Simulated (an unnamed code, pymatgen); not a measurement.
## Indexing a powder pattern

The list is the powder pattern of one crystalline phase, taken with Co Kα (mean) X-rays, λ = 1.79026 Å. Its formula is MgZn2C2.

Calculated pattern (pymatgen): kinematic powder X-ray diffraction, neutral independent atoms without anomalous dispersion, Lorentz-polarisation factor of an unpolarised beam without monochromator, no thermal factor. In this Laue class inequivalent planes fall at the same angle; a line is named by one strong member, which may differ between radiations. Listed are lines of intensity 0.1 or more between 10° and 90°.

```tsv
2θ (°)	I
18.626	28.3
34.782	20.3
37.769	4.0
39.740	100.0
52.279	66.2
58.089	13.4
62.355	40.0
65.694	6.0
69.517	6.2
73.422	2.1
75.257	2.5
76.530	15.3
80.679	0.7
85.652	15.8
```

Q: What are the crystal system, the lattice parameters and the possible space groups?

The lines index on hexagonal axes, where 1/d² = 4(h² + hk + k²)/(3a²) + l²/c². Least squares over the listed lines gives 4/(3a²) = 0.111494 and 1/c² = 0.032685 Å⁻².

| 2θ (°) | 1/d² obs | hkl | 1/d² calc |
| --- | --- | --- | --- |
| 18.626 | 0.03268 | 001 | 0.03268 |
| 34.782 | 0.11149 | 100 | 0.11149 |
| 37.769 | 0.13074 | 002 | 0.13074 |
| 39.740 | 0.14418 | 101 | 0.14418 |
| 52.279 | 0.24223 | 012 | 0.24223 |
| 58.089 | 0.29416 | 003 | 0.29416 |
| 62.355 | 0.33448 | 110 | 0.33448 |
| 65.694 | 0.36717 | 111 | 0.36717 |
| 69.517 | 0.40566 | 013 | 0.40565 |
| 73.422 | 0.44597 | 200 | 0.44597 |
| 75.257 | 0.46522 | 112 | 0.46522 |
| 76.530 | 0.47866 | 021 | 0.47866 |
| 80.679 | 0.52295 | 004 | 0.52295 |
| 85.652 | 0.57671 | 202 | 0.57671 |

Cell: a = 3.4582 Å, c = 5.5313 Å; volume 57.3 Å³.

In the true structure no condition holds for general hkl: the lattice is primitive. The space group sets no further condition on zones or rows. Absences alone leave P3, P-3, P312, P321, P3m1, P31m, P-31m, P-3m1, P6, P-6, P6/m, P622, P6mm, P-6m2, P-62m and P6/mmm; intensities must choose among them.

In the model, 1 formula unit of MgZn2C2 fills the cell, 11.5 Å³ a site, density 5.19 g/cm³.

The pattern was computed from this structure, MgZn₂C₂, P-3m1 (no. 164):

```
site  atom    x    y       z
  2d    Zn  1/3  2/3  0.6551
  1a    Mg    0    0       0
  2d     C  1/3  2/3  0.2562
```

A made-up structure: cell and coordinates come from a PBEsol relaxation of a made-up starting structure.

What the underlying runs cost (MgZn2C2), all on 4 threads of Arm Neoverse V2, shared host:

| program | run | level | atoms | k-mesh | cutoff | wall time |
| --- | --- | --- | --- | --- | --- | --- |
| pymatgen | X-ray powder pattern | – | – | – | – | 1.1 s |
| unnamed code | cell relaxation | PBEsol | 5 | 9×9×5 | 420 eV | 11 s |

[Logs are printed without paths, hosts, clocks, repeated set-up lines and the standing remarks that a program may print on its own settings, such as how far it seeks lower states.]

[A formula made up here can match a known compound.]
